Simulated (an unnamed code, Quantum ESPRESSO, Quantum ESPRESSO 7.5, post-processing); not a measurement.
## puckered SnSe, 1 layer in a field-effect set-up

How rigid are the bands of puckered SnSe, 1 layer under field-effect doping?

Program: Quantum ESPRESSO 7.5. Level of theory: plane-wave DFT, PBE, GBRV ultrasoft pseudopotentials (geometry by the unnamed code with PAW datasets; geometry under PBE). Results are calculated unless marked as measured.

This is a report of a sequence of runs, with most program output left out.

## (1) The structure

The cell holds 4 atoms: 2 Sn and 2 Se. Cell: a = 4.400 Å, b = 4.290 Å, c = 24.794 Å, α = 90.0°, β = 90.0°, γ = 90.0°. It derives from SnSe. Vacuum lies along c.

## (2) Relaxation with the unnamed code

A relaxation in the unnamed code fixes the structure of this slab for the runs on it.

input.yaml

```yaml
crystal:
  lattice:
    - [4.4, 0.0, 0.0]
    - [0.0, 4.29, 0.0]
    - [0.0, 0.0, 24.7936]
  atoms:
    - { symbol: Sn, position: [0.06, 0.0, 0.4436628807] }
    - { symbol: Se, position: [0.44, 0.5, 0.4476961797] }
    - { symbol: Se, position: [0.94, 0.0, 0.5523038203] }
    - { symbol: Sn, position: [0.56, 0.5, 0.5563371193] }
kpoints:
  mp_grid: { grid: [8, 8, 1] }
hamiltonian:
  xc: pbe
scf:
  occupations: { method: fermi_dirac, width: 0.05 }
  convergence: { dr2_threshold: 1.0e-08 }
efield:
  axis: 3
  dipole_correction: true
  ramp_position: 0.97
  ramp_width: 0.04
relax:
  f_tol: 0.01
  cell: { fix: [c, alpha, beta] }
output:
  write_potential: true
  write_density: true
  volumetric_format: npy
```

The run is started by

```
dft run input.yaml --threads 4 --pin off --max-ram 8192MiB --backend cpu --events-out ev --progress --plain --runs-dir out
```

Wall time 50 s (4 threads of Arm Neoverse V2, shared host); peak memory 0.9 GiB; 3.2 min of CPU time.

Step by step:

| step | energy less that of the first step (eV) | largest force component (eV/Å) | pressure (GPa) | volume (Å³) |
| --- | --- | --- | --- | --- |
| 1 | 0.0000 | 0.7469 | 0.68 | 468.00 |
| 2 | -0.1246 | 0.4404 | -0.40 | 471.86 |
| 3 | -0.1713 | 0.0337 | -0.05 | 471.40 |
| 4 | -0.1724 | 0.0136 | -0.01 | 470.94 |
| 5 | -0.1726 | 0.0108 | 0.01 | 469.75 |
| 6 | -0.1728 | 0.0023 | 0.01 | 469.24 |
| 7* | -0.1728 | 0.0023 | 0.01 | 469.24 |

Relaxation steps marked * repeat the geometry before them on a plane-wave basis chosen anew for their cell, so energy and pressure can jump there.

| cell as run | before | after | change |
| --- | --- | --- | --- |
| a (Å) | 4.400 | 4.421 | +0.5 % |
| b (Å) | 4.290 | 4.281 | -0.2 % |

The atoms that moved most (Å, along periodic axes as changes of fractional coordinates times the final cell, across vacuum about the mean position):

| atom | dx | dy | dz | length |
| --- | --- | --- | --- | --- |
| Se3 | 0.138 | 0.000 | 0.036 | 0.142 |
| Se2 | 0.137 | 0.000 | -0.036 | 0.142 |
| Sn1 | -0.137 | 0.000 | 0.017 | 0.139 |
| Sn4 | -0.137 | 0.000 | -0.017 | 0.139 |

Final coordinates:

```xyz
4
Lattice="4.4213 0.0000 0.0000 0.0000 4.2806 0.0000 0.0000 0.0000 24.7936" Properties=species:S:1:pos:R:3
Sn    0.1278    0.0000   11.0168
Se    2.0829    2.1403   11.0642
Se    4.2935    0.0000   13.7294
Sn    2.3384    2.1403   13.7768
```

This step gave:

```
free energy                                                      : -22988.1581 eV
Fermi energy                                                     : -0.8360 eV
gap by band count                                                : 1.129 eV
symmetry operations                                              : 2
dipole along the normal                                          : 7.71e-6 e·Å
vacuum level at the upper face over a Fermi level inside the gap : 3.875 eV
vacuum level at the lower face over a Fermi level inside the gap : 3.875 eV
```

## (3) SCF with pw.x: neutral sheet, no gate

The neutral sheet is the reference for densities and bands.

Level of this step: plane-wave DFT, PBE, GBRV ultrasoft pseudopotentials (Quantum ESPRESSO 7.5).

g0.in

```
&control
  prefix = 'g0'
  outdir = './out'
  pseudo_dir = './pseudo'
  calculation = 'scf'
  tprnfor = .true.
  tefield = .true.
  dipfield = .true.
/
&system
  ibrav = 0
  nat = 4
  ntyp = 2
  ecutwfc = 40
  ecutrho = 200
  occupations = 'smearing'
  smearing = 'fd'
  degauss = 0.004
  edir = 3
  emaxpos = 0.221931
  eopreg = 0.01
  eamp = 0.0
  nbnd = 26
/
&electrons
  conv_thr = 1e-07
  mixing_beta = 0.4
  electron_maxstep = 120
  mixing_mode = 'local-TF'
/
ATOMIC_SPECIES
  Sn  118.7100  sn_pbe_v1.4.uspp.F.UPF
  Se  78.9710  se_pbe_v1.uspp.F.UPF
CELL_PARAMETERS angstrom
  4.42130445815727 0.00000000000000 0.00000000000000
  0.00000000000000 4.28063122222374 0.00000000000000
  0.00000000000000 0.00000000000000 24.79360000000000
ATOMIC_POSITIONS crystal
  Sn  0.028900785717 0.000000000000 0.444341746943
  Se  0.471098515365 0.500000000000 0.446252065996
  Se  0.971099420658 0.000000000000 0.553748175253
  Sn  0.528901278259 0.500000000000 0.555658011808
K_POINTS automatic
  8 8 1 0 0 0
```

The run is started by

```
OMP_NUM_THREADS=1 mpirun -n 4 pw.x -nk 4 -in g0.in > g0.out
```

Read from the output:

```
free energy                          : -5521.1456 eV
Fermi energy                         : -1.081 eV
dipole along the normal              : 2.08e-5 e·Å
valence top, on the run's zero       : -1.632 eV
conduction bottom, on the run's zero : -0.5069 eV
gap by band count                    : 1.125 eV
```

The run needed 19 iterations to bring the estimated error under 1e-07 Ry.

## (4) Density by pp.x

The density shows how far the electrons spill into the vacuum.

g0.rho.in

```
&inputpp
  prefix = 'g0'
  outdir = './out'
  filplot = 'g0.rho.dat'
  plot_num = 0
/
```

The run is started by

```
OMP_NUM_THREADS=1 mpirun -n 4 pp.x -in g0.rho.in > g0.rho.out
```

This step gave:

| Quantity | Value |
| --- | --- |
| electrons by integration | 40.00 e |

Mean over planes. Valence density, planar mean against z:

z (Å), valence density, planar mean (e/Å³) and a bar:
```
        7      0.000 
        8      0.000 
        9      0.008 
       10      0.122 ####
       11      0.838 ##############################
       12      0.168 ######
       13      0.244 #########
       14      0.744 ###########################
       15      0.072 ###
       16      0.004 
       17      0.000 
       18      0.000
```

Valence density in the ca plane at fractional y = 0.000, with atoms of Sn and Se within 0.2 Å of it. It is the smooth field of the valence electrons, not physical close to the nuclei.

Values in units of 1e0 e/Å³, 7 rows by 16 columns, each cell a mean:
```
0.0 0.0 0.0 0.0 0.0 0.0 0.1 1.2 3.5 0.4 0.8 0.7 0.1 0.0 0.0 0.0
0.0 0.0 0.0 0.0 0.0 0.0 0.0 0.2 0.3 0.1 0.4 0.4 0.1 0.0 0.0 0.0
0.0 0.0 0.0 0.0 0.0 0.0 0.0 0.0 0.1 0.0 0.1 0.1 0.0 0.0 0.0 0.0
0.0 0.0 0.0 0.0 0.0 0.0 0.0 0.0 0.0 0.0 0.0 0.0 0.0 0.0 0.0 0.0
0.0 0.0 0.0 0.0 0.0 0.0 0.0 0.1 0.1 0.1 0.1 0.1 0.0 0.0 0.0 0.0
0.0 0.0 0.0 0.0 0.0 0.0 0.0 0.7 1.8 0.2 0.4 0.4 0.1 0.0 0.0 0.0
0.0 0.0 0.0 0.0 0.0 0.0 0.1 2.8 7.5 0.5 0.7 0.7 0.1 0.0 0.0 0.0
```
Columns run along c (16.0 Å, from fractional 0.12 to 0.77 of the cell), rows up along a (4.4 Å). Atoms in or near the plane, at fractional coordinates: Sn at (0.44, 0.03), Se at (0.55, 0.97).

## (5) Electrostatic potential

The neutral sheet's potential is written as the reference.

g0.pot.in

```
&inputpp
  prefix = 'g0'
  outdir = './out'
  filplot = 'g0.pot.dat'
  plot_num = 11
/
```

The run is started by

```
OMP_NUM_THREADS=1 mpirun -n 4 pp.x -in g0.pot.in > g0.pot.out
```

## (6) Bands along a path: neutral sheet, no gate

The density is frozen and the levels are solved along a path.

g0.bands.in is the input of step 3 with these lines changed:

```diff
@@ -1,7 +1,6 @@
 &control
-  prefix = 'g0'
+  prefix = 'g0.bands'
   outdir = './out'
   pseudo_dir = './pseudo'
-  calculation = 'scf'
-  tprnfor = .true.
+  calculation = 'bands'
   tefield = .true.
@@ -42,3 +41,8 @@
   Sn  0.528901278259 0.500000000000 0.555658011808
-K_POINTS automatic
-  8 8 1 0 0 0
+K_POINTS crystal_b
+5
+  0.0000000000 0.0000000000 0.0000000000 14
+  0.5000000000 0.0000000000 0.0000000000 14
+  0.5000000000 0.5000000000 0.0000000000 14
+  0.0000000000 0.5000000000 0.0000000000 14
+  0.0000000000 0.0000000000 0.0000000000 1
```

The run is started by

```
cp -r out/g0.save out/g0.bands.save
cp out/g0.xml out/g0.bands.xml
OMP_NUM_THREADS=1 mpirun -n 4 pw.x -nk 4 -in g0.bands.in > g0.bands.out
```

This step gave:

* valence top, on the run's zero: -1.582 eV
* conduction bottom, on the run's zero: -0.6166 eV
* gap by band count: 0.9655 eV

Band numbers count within the set of bands kept for display. Electronic bands along the path, in eV, zero at the highest filled level of the SCF mesh; v1 is the highest filled band, c1 the lowest empty one:

| point | v4 | v3 | v2 | v1 | c1 | c2 | c3 | c4 |
| --- | --- | --- | --- | --- | --- | --- | --- | --- |
| Γ | -2.96 | -1.79 | -1.78 | -0.55 | 1.56 | 3.29 | 3.79 | 3.92 |
| halfway | -2.31 | -1.56 | -0.83 | -0.71 | 1.82 | 2.12 | 2.83 | 3.19 |
| X | -1.70 | -1.70 | -0.28 | -0.28 | 1.41 | 1.41 | 2.22 | 2.22 |
| halfway | -2.36 | -2.36 | -1.38 | -1.38 | 2.63 | 2.63 | 3.51 | 3.51 |
| S | -3.25 | -3.25 | -1.68 | -1.68 | 3.28 | 3.28 | 4.84 | 4.84 |
| halfway | -2.42 | -2.42 | -1.45 | -1.45 | 2.56 | 2.56 | 3.45 | 3.45 |
| Y | -1.76 | -1.76 | -0.43 | -0.43 | 1.32 | 1.32 | 2.07 | 2.07 |
| halfway | -2.38 | -1.63 | -0.81 | -0.78 | 1.82 | 2.12 | 2.71 | 3.30 |
| Γ | -2.96 | -1.79 | -1.78 | -0.55 | 1.56 | 3.29 | 3.79 | 3.92 |

Along this path the valence top lies near X and the conduction bottom near Y.

## (7) Self-consistent run: charge -0.0755 e against a gate

gate = .true. adds a charged plate at zgate that balances tot_charge; a barrier (block_1 to block_2, block_height) keeps the electrons off it, and dipfield leaves the far side free of field. Negative tot_charge adds electrons. The total energies that the log prints beside a gate are not used here.

g1.in is the input of step 3 with these lines changed:

```diff
@@ -1,3 +1,3 @@
 &control
-  prefix = 'g0'
+  prefix = 'g1'
   outdir = './out'
@@ -8,2 +8,3 @@
   dipfield = .true.
+  gate = .true.
 /
@@ -22,2 +23,8 @@
   eamp = 0.0
+  zgate = 0.233931
+  block = .true.
+  block_1 = 0.153265
+  block_2 = 0.314597
+  block_height = 2.0
+  tot_charge = -0.0755
   nbnd = 26
@@ -29,2 +36,3 @@
   mixing_mode = 'local-TF'
+  startingpot = 'file'
 /
```

The run is started by

```
cp -r out/g0.save out/g1.save
OMP_NUM_THREADS=1 mpirun -n 4 pw.x -nk 4 -in g1.in > g1.out
```

Read from the output:

| Quantity | Value |
| --- | --- |
| Fermi energy | -0.2307 eV |

The run needed 14 iterations to bring the estimated error under 1e-07 Ry.

## (8) Density by pp.x

g1.rho.in

```
&inputpp
  prefix = 'g1'
  outdir = './out'
  filplot = 'g1.rho.dat'
  plot_num = 0
/
```

The run is started by

```
OMP_NUM_THREADS=1 mpirun -n 4 pp.x -in g1.rho.in > g1.rho.out
```

Read from the output:

- electrons by integration: 40.08 e

The density integrates to 40.076 electrons, as the 40.08 of the input ask.

## (9) Electrostatic potential

The potential should show the barrier, the kink at the plate, the step of the dipole correction and a flat far side.

g1.pot.in

```
&inputpp
  prefix = 'g1'
  outdir = './out'
  filplot = 'g1.pot.dat'
  plot_num = 11
/
```

The run is started by

```
OMP_NUM_THREADS=1 mpirun -n 4 pp.x -in g1.pot.in > g1.pot.out
```

Electrostatic potential energy of an electron, with the sawtooth; zero at the Fermi level. The potential energy, planar mean by z:

| z (Å) | potential energy, planar mean (eV) |
| --- | --- |
| 0.0 | 3.28 |
| 0.5 | 3.28 |
| 1.0 | 3.28 |
| 1.5 | 3.28 |
| 2.0 | 3.28 |
| 2.5 | 3.28 |
| 3.0 | 3.28 |
| 3.5 | 3.28 |
| 4.0 | 25.2 |
| 4.5 | 30.5 |
| 5.0 | 30.5 |
| 5.5 | 30.4 |
| 6.0 | 27.7 |
| 6.5 | 28.1 |
| 7.0 | 28.5 |
| 7.5 | 27.9 |
| 8.0 | 1.97 |
| 8.5 | 2.30 |
| 9.0 | 2.52 |
| 9.5 | 2.26 |
| 10.0 | 0.203 |
| 10.5 | -8.13 |
| 11.0 | -16.9 |
| 11.5 | -10.6 |
| 12.0 | -0.910 |
| 12.5 | 0.867 |
| 13.0 | -3.88 |
| 13.5 | -14.8 |
| 14.0 | -14.6 |
| 14.5 | -3.64 |
| 15.0 | 1.61 |
| 15.5 | 2.88 |
| 16.0 | 3.18 |
| 16.5 | 3.26 |
| 17.0 | 3.27 |
| 17.5 | 3.28 |
| 18.0 | 3.28 |
| 18.5 | 3.28 |
| 19.0 | 3.28 |
| 19.5 | 3.28 |
| 20.0 | 3.28 |
| 20.5 | 3.28 |
| 21.0 | 3.28 |
| 21.5 | 3.28 |
| 22.0 | 3.28 |
| 22.5 | 3.28 |
| 23.0 | 3.28 |
| 23.5 | 3.28 |
| 24.0 | 3.28 |
| 24.5 | 3.28 |

## (10) Induced charge

The planar mean oscillates, so the rows of the table below give means over windows of 1 Å about each position, cut where the curve ends. Its maxima inside the range that stand out by 2 % of the span (Å: e/Å³): 9.9: 0.00292, 11.7: 1.4e-4, 13.8: 5.7e-4. Its minima: 7.6: -7.6e-5, 11.1: -5.8e-5, 12.7: -2.2e-4, 14.8: -2.6e-4.

The planar mean by z; means over each step:

| z (Å) | planar mean (e/Å³) |
| --- | --- |
| 5 | -1.4e-7 |
| 6 | -2.2e-6 |
| 7 | -3.0e-5 |
| 8 | 4.0e-5 |
| 9 | 0.00115 |
| 10 | 0.00244 |
| 11 | 2.9e-4 |
| 12 | 5.0e-5 |
| 13 | -4.8e-5 |
| 14 | 3.3e-4 |
| 15 | -1.9e-4 |
| 16 | -3.6e-5 |
| 17 | -2.2e-6 |
| 18 | -5.2e-8 |

The running integral, electrons below z by z:

| z (Å) | running integral, electrons below z (e/Å²) |
| --- | --- |
| 5 | -4.6e-8 |
| 6 | -6.8e-7 |
| 7 | -1.0e-5 |
| 8 | -5.9e-5 |
| 9 | 3.9e-4 |
| 10 | 0.00268 |
| 11 | 0.00388 |
| 12 | 0.00396 |
| 13 | 0.00383 |
| 14 | 0.00416 |
| 15 | 0.00409 |
| 16 | 0.00400 |
| 17 | 0.00399 |
| 18 | 0.00399 |
| 19 | 0.00399 |
| 20 | 0.00399 |
| 21 | 0.00399 |
| 22 | 0.00399 |
| 23 | 0.00399 |
| 24 | 0.00399 |

## (11) Self-consistent run: charge 0.0755 e against a gate

g2.in is the input of step 7 with these lines changed:

```diff
@@ -1,3 +1,3 @@
 &control
-  prefix = 'g1'
+  prefix = 'g2'
   outdir = './out'
@@ -28,3 +28,3 @@
   block_height = 2.0
-  tot_charge = -0.0755
+  tot_charge = 0.0755
   nbnd = 26
```

The run is started by

```
cp -r out/g1.save out/g2.save
OMP_NUM_THREADS=1 mpirun -n 4 pw.x -nk 4 -in g2.in > g2.out
```

This step gave:

```
Fermi energy : -1.990 eV
```

## (12) Valence density

g2.rho.in

```
&inputpp
  prefix = 'g2'
  outdir = './out'
  filplot = 'g2.rho.dat'
  plot_num = 0
/
```

The run is started by

```
OMP_NUM_THREADS=1 mpirun -n 4 pp.x -in g2.rho.in > g2.rho.out
```

This step gave:

| Item | Value |
| --- | --- |
| electrons by integration | 39.92 e |

## (13) Electrostatic potential

The vacuum level is read from the electrostatic potential (plot_num = 11), averaged over planes.

g2.pot.in

```
&inputpp
  prefix = 'g2'
  outdir = './out'
  filplot = 'g2.pot.dat'
  plot_num = 11
/
```

The run is started by

```
OMP_NUM_THREADS=1 mpirun -n 4 pp.x -in g2.pot.in > g2.pot.out
```

## (14) Bands along a path: charge 0.0755 e against a gate

g2.bands.in is the input of step 6 with these lines changed:

```diff
@@ -1,3 +1,3 @@
 &control
-  prefix = 'g0.bands'
+  prefix = 'g2.bands'
   outdir = './out'
@@ -7,2 +7,3 @@
   dipfield = .true.
+  gate = .true.
 /
@@ -21,2 +22,8 @@
   eamp = 0.0
+  zgate = 0.233931
+  block = .true.
+  block_1 = 0.153265
+  block_2 = 0.314597
+  block_height = 2.0
+  tot_charge = 0.0755
   nbnd = 26
```

The run is started by

```
cp -r out/g2.save out/g2.bands.save
cp out/g2.xml out/g2.bands.xml
OMP_NUM_THREADS=1 mpirun -n 4 pw.x -nk 4 -in g2.bands.in > g2.bands.out
```

Numbers from this step:

```
valence top, on the run's zero       : -1.822 eV
conduction bottom, on the run's zero : -0.8467 eV
gap by band count                    : 0.9755 eV
```

Band numbers count within the set of bands kept for display. The electronic bands at the labelled points (eV, zero at the Fermi level; # counts the bands kept):

| point | #5 | #6 | #7 | #8 | #9 | #10 | #11 | #12 |
| --- | --- | --- | --- | --- | --- | --- | --- | --- |
| Γ | -2.85 | -1.68 | -1.67 | -0.41 | 1.85 | 3.40 | 3.97 | 4.25 |
| halfway | -2.20 | -1.45 | -0.70 | -0.59 | 2.09 | 2.25 | 2.94 | 3.32 |
| X | -1.61 | -1.57 | -0.18 | -0.14 | 1.52 | 1.57 | 2.32 | 2.37 |
| halfway | -2.23 | -2.22 | -1.26 | -1.23 | 2.79 | 2.85 | 3.65 | 3.70 |
| S | -3.14 | -3.13 | -1.54 | -1.53 | 3.43 | 3.54 | 4.95 | 4.97 |
| halfway | -2.30 | -2.29 | -1.33 | -1.30 | 2.72 | 2.75 | 3.59 | 3.66 |
| Y | -1.68 | -1.64 | -0.33 | -0.28 | 1.42 | 1.48 | 2.17 | 2.22 |
| halfway | -2.26 | -1.52 | -0.69 | -0.64 | 2.09 | 2.25 | 2.83 | 3.42 |
| Γ | -2.85 | -1.68 | -1.67 | -0.41 | 1.85 | 3.40 | 3.97 | 4.25 |

An edge by band count lies at the Fermi level or within reach of the smearing, so that band is partly filled.

Along this path the valence top lies near X and the conduction bottom near Y.

## (15) Induced charge

The planar mean by z:

| z (Å) | planar mean (e/Å³) |
| --- | --- |
| 5 | -1.1e-7 |
| 6 | -1.6e-6 |
| 7 | -2.5e-5 |
| 8 | -2.1e-4 |
| 9 | -0.00107 |
| 10 | -0.00264 |
| 11 | -1.3e-4 |
| 12 | 3.7e-5 |
| 13 | 2.6e-4 |
| 14 | -5.5e-4 |
| 15 | 2.1e-4 |
| 16 | 2.9e-5 |
| 17 | 1.8e-6 |
| 18 | 4.3e-8 |

Running integral, electrons below z against z:

z (Å), running integral, electrons below z (e/Å²) and a bar from the least value:
```
        5    0.00000 ##############################
        6    0.00000 ##############################
        7   -0.00001 ##############################
        8   -0.00012 #############################
        9   -0.00070 #########################
       10   -0.00284 ##########
       11   -0.00391 ##
       12   -0.00399 #
       13   -0.00375 ###
       14   -0.00416 
       15   -0.00409 #
       16   -0.00400 #
       17   -0.00399 #
       18   -0.00399 #
       19   -0.00399 #
       20   -0.00399 #
       21   -0.00399 #
       22   -0.00399 #
       23   -0.00399 #
       24   -0.00399 #
```

## (16) SCF with pw.x: charge -0.1888 e against a gate

g3.in is the input of step 11 with these lines changed:

```diff
@@ -1,3 +1,3 @@
 &control
-  prefix = 'g2'
+  prefix = 'g3'
   outdir = './out'
@@ -28,3 +28,3 @@
   block_height = 2.0
-  tot_charge = 0.0755
+  tot_charge = -0.1888
   nbnd = 26
```

The run is started by

```
cp -r out/g2.save out/g3.save
OMP_NUM_THREADS=1 mpirun -n 4 pw.x -nk 4 -in g3.in > g3.out
```

This step gave:

| Property | Result |
| --- | --- |
| Fermi energy | 0.1949 eV |

## (17) Valence density

g3.rho.in

```
&inputpp
  prefix = 'g3'
  outdir = './out'
  filplot = 'g3.rho.dat'
  plot_num = 0
/
```

The run is started by

```
OMP_NUM_THREADS=1 mpirun -n 4 pp.x -in g3.rho.in > g3.rho.out
```

Read from the output:

| Item | Value |
| --- | --- |
| electrons by integration | 40.19 e |

## (18) Potential by pp.x

g3.pot.in

```
&inputpp
  prefix = 'g3'
  outdir = './out'
  filplot = 'g3.pot.dat'
  plot_num = 11
/
```

The run is started by

```
OMP_NUM_THREADS=1 mpirun -n 4 pp.x -in g3.pot.in > g3.pot.out
```

Each curve counts from the Fermi level of its own run.

The runs together. Table of potential energy by z:

| z (Å) | 4.0×10¹³ electrons per cm² (eV) | 4.0×10¹³ holes per cm² (eV) | 1.00×10¹⁴ electrons per cm² (eV) |
| --- | --- | --- | --- |
| 0 | 3.28 | 4.55 | 3.20 |
| 1 | 3.28 | 4.55 | 3.20 |
| 2 | 3.28 | 4.55 | 3.20 |
| 3 | 3.28 | 4.55 | 3.20 |
| 4 | 25.2 | 26.5 | 25.2 |
| 5 | 30.5 | 31.8 | 30.4 |
| 6 | 27.7 | 34.4 | 23.8 |
| 7 | 28.5 | 33.7 | 25.6 |
| 8 | 1.97 | 5.74 | 0.208 |
| 9 | 2.52 | 4.90 | 1.75 |
| 10 | 0.203 | 1.64 | 0.0259 |
| 11 | -16.9 | -15.7 | -17.0 |
| 12 | -0.910 | 0.330 | -0.996 |
| 13 | -3.88 | -2.66 | -3.96 |
| 14 | -14.6 | -13.4 | -14.7 |
| 15 | 1.61 | 2.86 | 1.52 |
| 16 | 3.18 | 4.45 | 3.10 |
| 17 | 3.27 | 4.54 | 3.19 |
| 18 | 3.28 | 4.55 | 3.20 |
| 19 | 3.28 | 4.55 | 3.20 |
| 20 | 3.28 | 4.55 | 3.20 |
| 21 | 3.28 | 4.55 | 3.20 |
| 22 | 3.28 | 4.55 | 3.20 |
| 23 | 3.28 | 4.55 | 3.20 |
| 24 | 3.28 | 4.55 | 3.20 |

[end of part 1 of 2]

[Logs are printed without paths, hosts, clocks, repeated set-up lines and the standing remarks that a program may print on its own settings, such as how far it seeks lower states.]

[Hosts, paths, dates, database ids (printed as entryN), source tags and the programs' standing remarks are cut or masked in the printed files.]

[Maps of the electrostatic potential energy from the unnamed code leave out the sawtooth potential of an applied field or a dipole correction, so their vacuum need not be flat; planar profiles and work functions include it.]
